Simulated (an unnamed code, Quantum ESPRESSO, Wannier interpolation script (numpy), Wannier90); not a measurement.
# honeycomb InAs sheet capped with Cl on both sides: topological class of the filled bands

Do the filled bands of honeycomb InAs sheet capped with Cl on both sides carry a topological index?

Calculated with the unnamed code; PBE, plane waves, spinors with spin–orbit coupling.

### Step 1. Starting point

The cell holds 4 atoms: 1 In, 1 As and 2 Cl. Cell: a = 4.620 Å, b = 4.620 Å, c = 18.250 Å, α = 90.0°, β = 90.0°, γ = 120.0°. own sheet built from covalent radii, 13 A of vacuum; start for a relaxation. Vacuum lies along c.

Coordinates:

```cif
data_structure
_symmetry_space_group_name_H-M 'P 1'
_symmetry_Int_Tables_number 1
_cell_length_a 4.6196
_cell_length_b 4.6196
_cell_length_c 18.2500
_cell_angle_alpha 90.000
_cell_angle_beta 90.000
_cell_angle_gamma 120.000
_cell_volume 337.28
loop_
_atom_site_label
_atom_site_type_symbol
_atom_site_fract_x
_atom_site_fract_y
_atom_site_fract_z
_atom_site_occupancy
In1 In 0.33333 0.66667 0.51329 1
As2 As 0.66667 0.33333 0.48041 1
Cl3 Cl 0.33333 0.66667 0.64699 1
Cl4 Cl 0.66667 0.33333 0.35932 1
```

 

### Step 2. Coarse relaxation

The built sheet is only a guess, so atoms and in-plane cell are relaxed first, cheaply: no spin–orbit coupling and a coarse mesh. The height of the cell is held.

input.yaml

```yaml
crystal:
  lattice:
    - [4.619559, 0.0, 0.0]
    - [-2.309779, 4.000655, 0.0]
    - [0.0, 0.0, 18.25]
  atoms:
    - { symbol: In, position: [0.33333333, 0.66666667, 0.51328767] }
    - { symbol: As, position: [0.66666667, 0.33333333, 0.48041096] }
    - { symbol: Cl, position: [0.33333333, 0.66666667, 0.6469863] }
    - { symbol: Cl, position: [0.66666667, 0.33333333, 0.35931507] }
kpoints:
  mp_grid: { grid: [4, 4, 1] }
scf:
  occupations: { method: fermi_dirac, width: 0.05 }
  max_iter: 100
hamiltonian:
  xc: pbe
relax:
  adjacent_minimum: "off"
  f_tol: 0.05
  max_steps: 40
  cell: { fix: [c, alpha, beta] }
```

On the command line:

```
dft run input.yaml --threads 4 --pin off --max-ram 10240MiB --backend cpu --events-out ev --progress --plain --runs-dir out
```

Numbers of over 12 decimals in the logs are rounded to 6 here.

Log:

```text
Engine: dft, aarch64-unknown-linux-gnu
Pseudopotentials: kind: paw
Pseudopotential: In, paw, valence charge 13, recommended cutoff 420 eV (normal), In.paw
Pseudopotential: As, paw, valence charge 15, recommended cutoff 420 eV (normal), As.paw
Pseudopotential: Cl, paw, valence charge 7, recommended cutoff 420 eV (normal), Cl.paw
Functional definition: PBE
  parameter kappa = 0.804
[...]
cell:  # Å, volume = 324.3161 Å³
    - [4.529888, -2.830716382980068e-7, 0]
    - [-2.264944, 3.922998, 0]
    - [0, 0, 18.25]
  atoms:
    - { symbol: In, position: [0.333333, 0.666667, 0.518580] }
    - { symbol: As, position: [0.666667, 0.333333, 0.477213] }
    - { symbol: Cl, position: [0.333333, 0.666667, 0.647503] }
    - { symbol: Cl, position: [0.666667, 0.333333, 0.356704] }
[key lines of the parts left out:]
SCF converged after 7 iterations
Free energy (F): -12615.080353 eV
Fermi energy:    -2.710794 eV
P = ⅓ Tr σ = -0.0122 GPa (-0.122 kbar)
```

The job ended after 5.3 s (4 threads of Arm Neoverse V2, shared host; peak memory 0.57 GiB; 17 s of CPU time).

Relaxation path:

```tsv
step	energy less that of the first step (eV)	largest force component (eV/Å)	pressure (GPa)	volume (Å³)
1	0.0000	1.0420	-0.34	337.28
2	0.0141	0.8103	-0.49	329.96
3	-0.0595	0.0678	-0.11	331.30
4	-0.0635	0.0683	-0.09	327.25
5	-0.0649	0.0264	-0.01	324.32
6*	-0.0644	0.0265	-0.01	324.32
```

Relaxation steps marked * repeat the geometry before them on a plane-wave basis chosen anew for their cell, so energy and pressure can jump there. Relaxation step 2 was tried and not accepted.

The run keeps the 6 symmetry operations that it works with, so distortions that break them were not tested.

```tsv
cell as run	before	after	change
a (Å)	4.620	4.530	-1.9 %
b (Å)	4.620	4.530	-1.9 %
```

The atoms that moved most (Å, along periodic axes as changes of fractional coordinates times the final cell, across vacuum about the mean position):

```tsv
atom	dx	dy	dz	length
In1	0.000	0.000	0.097	0.097
As2	0.000	0.000	-0.058	0.058
Cl4	0.000	0.000	-0.048	0.048
Cl3	0.000	0.000	0.009	0.009
```

The relaxed structure:

```xyz
4
Lattice="4.5299 0.0000 0.0000 -2.2649 3.9230 0.0000 0.0000 0.0000 18.2500" Properties=species:S:1:pos:R:3
In    0.0000    2.6153    9.4641
As    2.2649    1.3077    8.7091
Cl    0.0000    2.6153   11.8169
Cl    2.2649    1.3077    6.5098
```

### Step 3. Relaxation

A finer mesh and a tighter force limit carry the relaxation on; a new start also renews the basis for the changed cell.

input.yaml

```yaml
crystal:
  lattice:
    - [4.5298881106, -2.831e-07, 0.0]
    - [-2.2649438102, 3.9229983216, 0.0]
    - [0.0, 0.0, 18.25]
  atoms:
    - { symbol: In, position: [0.3333333333, 0.6666666667, 0.5185801767] }
    - { symbol: As, position: [0.6666666667, 0.3333333333, 0.4772133732] }
    - { symbol: Cl, position: [0.3333333333, 0.6666666667, 0.6475029442] }
    - { symbol: Cl, position: [0.6666666667, 0.3333333333, 0.3567035059] }
kpoints:
  mp_grid: { grid: [6, 6, 1] }
scf:
  occupations: { method: fermi_dirac, width: 0.05 }
  max_iter: 100
hamiltonian:
  xc: pbe
relax:
  adjacent_minimum: "off"
  f_tol: 0.01
  max_steps: 60
  cell: { fix: [c, alpha, beta] }
```

Log:

```text
[...]
Crystal: 4 atoms, lattice volume = 324.316 Å³
Basis set: ecut = 420 eV, 6343 PW (Γ), exchange–correlation on 64×64×250 points (8 copies of the dense FFT grid, shifted against one another)
Bands: 26, of which v1, the nominal top of the filled ones, is band 21 counted from 1 (20 counted from 0)
Symmetry: 6 space group operations
[...]
k-points: 7 of 36 (time reversal used)
[...]
--- Relaxed structure (2 steps of the walk, 2 accepted, 1 SCFs on fresh bases) ---
[...]
cell:  # Å, volume = 323.6576 Å³
    - [4.525287, -2.827710620133334e-7, 0]
    - [-2.262643, 3.919014, 0]
    - [0, 0, 18.25]
  atoms:
    - { symbol: In, position: [0.333333, 0.666667, 0.518532] }
    - { symbol: As, position: [0.666667, 0.333333, 0.477225] }
    - { symbol: Cl, position: [0.333333, 0.666667, 0.647524] }
    - { symbol: Cl, position: [0.666667, 0.333333, 0.356718] }
[key lines of the parts left out:]
SCF converged after 5 iterations
Free energy (F): -12615.132521 eV
Fermi energy:    -2.714051 eV
P = ⅓ Tr σ = -0.0073 GPa (-0.073 kbar)
```

Wall time 3.4 s (4 threads); peak memory 0.58 GiB.

The steps of the relaxation:

```tsv
step	energy less that of the first step (eV)	largest force component (eV/Å)	pressure (GPa)	volume (Å³)
1	0.0000	0.0187	-0.02	324.32
2	-0.0001	0.0072	-0.01	323.66
3*	-0.0001	0.0071	-0.01	323.66
```

Relaxation steps marked * repeat the geometry before them on a plane-wave basis chosen anew for their cell, so energy and pressure can jump there.

Forces are held to the 6 operations that the run works with; a distortion that breaks them can't arise in this run.

```tsv
cell as run	before	after	change
a (Å)	4.530	4.525	-0.1 %
b (Å)	4.530	4.525	-0.1 %
```

Final coordinates:

```xyz
4
Lattice="4.5253 0.0000 0.0000 -2.2626 3.9190 0.0000 0.0000 0.0000 18.2500" Properties=species:S:1:pos:R:3
In    0.0000    2.6127    9.4632
As    2.2626    1.3063    8.7094
Cl    0.0000    2.6127   11.8173
Cl    2.2626    1.3063    6.5101
```

The relaxations use PAW potentials, the runs below norm-conserving ones.

### Step 4. SCF on spinors, the unnamed code

Spin–orbit coupling can change the order of the bands, so the run uses two-component states.

input.yaml

```yaml
crystal:
  lattice:
    - [4.5252873198, -2.828e-07, 0.0]
    - [-2.262643415, 3.9190139198, 0.0]
    - [0.0, 0.0, 18.25]
  atoms:
    - { symbol: In, position: [0.3333333333, 0.6666666667, 0.5185322921] }
    - { symbol: As, position: [0.6666666667, 0.3333333333, 0.4772254883] }
    - { symbol: Cl, position: [0.3333333333, 0.6666666667, 0.6475239826] }
    - { symbol: Cl, position: [0.6666666667, 0.3333333333, 0.356718237] }
kpoints:
  mp_grid: { grid: [6, 6, 1] }
  band_path:
    path:
      - [0.0, 0.0, 0.0]
      - [0.5, 0.0, 0.0]
      - [0.3333333333, 0.3333333333, 0.0]
      - [0.0, 0.0, 0.0]
    npoints: 15
scf:
  occupations: { method: fermi_dirac, width: 0.05 }
  n_extra_bands: 12
  max_iter: 120
hamiltonian:
  xc: pbe
  pseudopotentials: { kind: nc_fr }
magnetization:
  noncollinear: true
  spin_orbit: true
basis:
  ecutwfc: 910.0
output:
  write_bands: true
  eigenvalues: true
checkpoint:
  write: ck
```

Log:

```text
Warning: basis.ecutwfc = 910 eV is below the records' recommended 1142.878222 eV, and the density's cutoff is lower with it unless basis.ecutrho_ratio is high enough to keep the records' density cutoff: compare with a run at a higher cutoff
[...]
k-point 0: bands = [... 38 lower, -2.9979, -2.9979, -2.8010, -2.8010, -2.4713, -2.4713, -0.7283, -0.7283, ... 8 higher]
  k-point 1: bands = [... 38 lower, -3.8353, -3.8056, -3.0886, -3.0813, -1.2087, -1.1876, -0.5632, -0.5406, ... 8 higher]
  k-point 2: bands = [... 38 lower, -4.2078, -4.1984, -3.3510, -3.3469, -0.8214, -0.8178, -0.1886, -0.1852, ... 8 higher]
  k-point 6: bands = [... 38 lower, -4.3166, -4.2400, -3.8928, -3.8742, -0.0430, -0.0074, 1.0323, 1.1692, ... 8 higher]
[key lines of the parts left out:]
SCF converged after 10 iterations
Magnetization: |M| = 0.0000 μB,  M = (+0.0000, +0.0000, +0.0000) μB
Free energy (F): -5587.211048 eV
Fermi energy:    -2.635123 eV
```

Run time: 92 s. Hardware: 4 threads; peak memory 3.8 GiB; 6.1 min of CPU time.

Numbers from this step:

* Fermi energy: -2.635 eV
* gap, the smaller of mesh and path: 0.33 eV

The run, held to time reversal, converged; its Fermi energy lies at -2.64 eV on this program's zero.

The cutoff lies under the one recommended for these potentials, to save time; total energies need not be converged at it.

### Step 5. Topological invariants

The run restarts from the converged density, follows the filled states over planes of the zone, and reads parities where the symmetry of the state allows it.

input.yaml, the sections that differ from step 4:

```yaml
kpoints:
  mp_grid: { grid: [6, 6, 1] }
checkpoint:
  read: ck
output:
  topological_invariants: true
# crystal, scf, hamiltonian, magnetization, basis: as in step 4
```

Log:

```text
[...]
Crystal: 4 atoms, lattice volume = 323.658 Å³
Basis set: ecut = 910 eV, 20093 PW (Γ)
Bands: 54, of which v1, the nominal top of the filled ones, is band 42 counted from 1 (41 counted from 0)
Symmetry: 6 space group operations + 6 with time reversal
[...]
k-points: 7 of 36 (time reversal used)
[...]
--- Topological invariants of the lowest 42 bands, as many as the electrons (of this functional, at the state reached) ---
  two sampled axes: the sheet's index is ν = 0
  bands 42 and 43 are separated throughout the plane, as estimated from the states at the SCF's k-points
  smallest direct gap kept (no minimum is searched for): 0.3297 eV, known to 8.9e-4 eV, at k = (0.0000, 0.0000, 0.0000) in reciprocal vectors
  plane       ν
  k3 = 0      0
[key lines of the parts left out:]
Converged-ψ floor refinement (derivative, response, wavefunction or occupation consumer): ⟨swp⟩=7.4  Hψ=3406  notcnv=0
SCF converged after 3 iterations
Magnetization: |M| = 0.0000 μB,  M = (+0.0000, +0.0000, +0.0000) μB
Free energy (F): -5587.211048 eV
Fermi energy:    -2.635041 eV
```

Elapsed: 69 s, on 4 threads; peak memory 3.2 GiB.

Planes of the zone:

```tsv
normal	place	result
b3	centre	ν = 0
```

The Z₂ index is 0: no edge states are protected by time reversal.

### Step 6. Summary of results

| Property | Result |
| --- | --- |
| direct gap between filled and empty bands | open |
| Z₂ index of the sheet | 0 |

**Reading.** The Z₂ index is 0: no edge states are protected by time reversal.

[Logs and program files are shortened in this print: banners, set-up blocks, solver, clock and traceback lines can be left out without a mark of their own.]

[Logs are printed without paths, hosts, clocks, repeated set-up lines and the standing remarks that a program may print on its own settings, such as how far it seeks lower states.]

[Hosts, paths, dates, database ids (printed as entryN), source tags and the programs' standing remarks are cut or masked in the printed files.]

[Where a cell is said to come from a database of computed structures, the database is the Materials Project.]

[Lattice constants of own cells that a recipe calls measured were typed without a cited source.]

[This study's Quantum ESPRESSO runs used version 7.5.]
